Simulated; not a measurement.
Records of electronic-structure calculations.

**How much does Al in Ru(0001), 2x2 scatter?**

The cell holds 64 atoms: 63 Ru and 1 Al. Cell: a = 5.412 Å, b = 5.412 Å, c = 34.255 Å, α = 90.0°, β = 90.0°, γ = 120.0°. It derives from Ru. Regions: lead, 40 atoms (40 Ru); scattering region, 24 atoms (23 Ru and 1 Al). The structure is stacked along c, and the current runs across the ab planes.

| Item | Value |
| --- | --- |
| method | plane-wave DFT, PBE, PAW files; relaxation with the lead's layers held; PAW set soft_1 (and 2 further levels or steps) |
| program | unnamed code |
| settings of one run | cutoff 420 eV, 5×5×1 k-mesh, Fermi-Dirac occupations, smearing width 0.1 eV, face Ru(0001), defect Al, site substitutional, lateral cell 2x2, PAW set soft 1 |
| cost | 3 runs, 15 min in all on 4 threads of Intel Xeon Platinum 8259CL at 2.50GHz (Skylake/Cascade Lake), shared host (the runs of this entry) |
| notes | This run has no spin polarisation although its electron count is odd. The program’s warnings: symmetry narrowed by constraints. |
| share of channels that pass, rigid | 0.573 |
| area resistance, rigid | 0.417 fΩ m² |
| resistivity per at.% from the area resistance, times 3/4, rigid | 5.84 µΩ cm |
| share of channels that pass, relaxed | 0.571 |
| area resistance, relaxed | 0.448 fΩ m² |
| resistivity per at.% from the area resistance, times 3/4, relaxed | 6.28 µΩ cm |

The plane of defects adds 0.45 fΩ m². Scaled to one atomic per cent that is 8.4 µΩ cm as it stands and 6.3 with the factor 3/4 for isotropic scattering on a spherical Fermi surface; with the reflection in place of the resistance taken as linear in the density it would be 3.6. These are rough estimates of the dilute value, not bounds. One Al in each 2x2 cell reflects 43 % of the lead's channels.

[Hosts, paths, dates, database ids (printed as entryN), source tags and the programs' standing remarks are cut or masked in the printed files.]
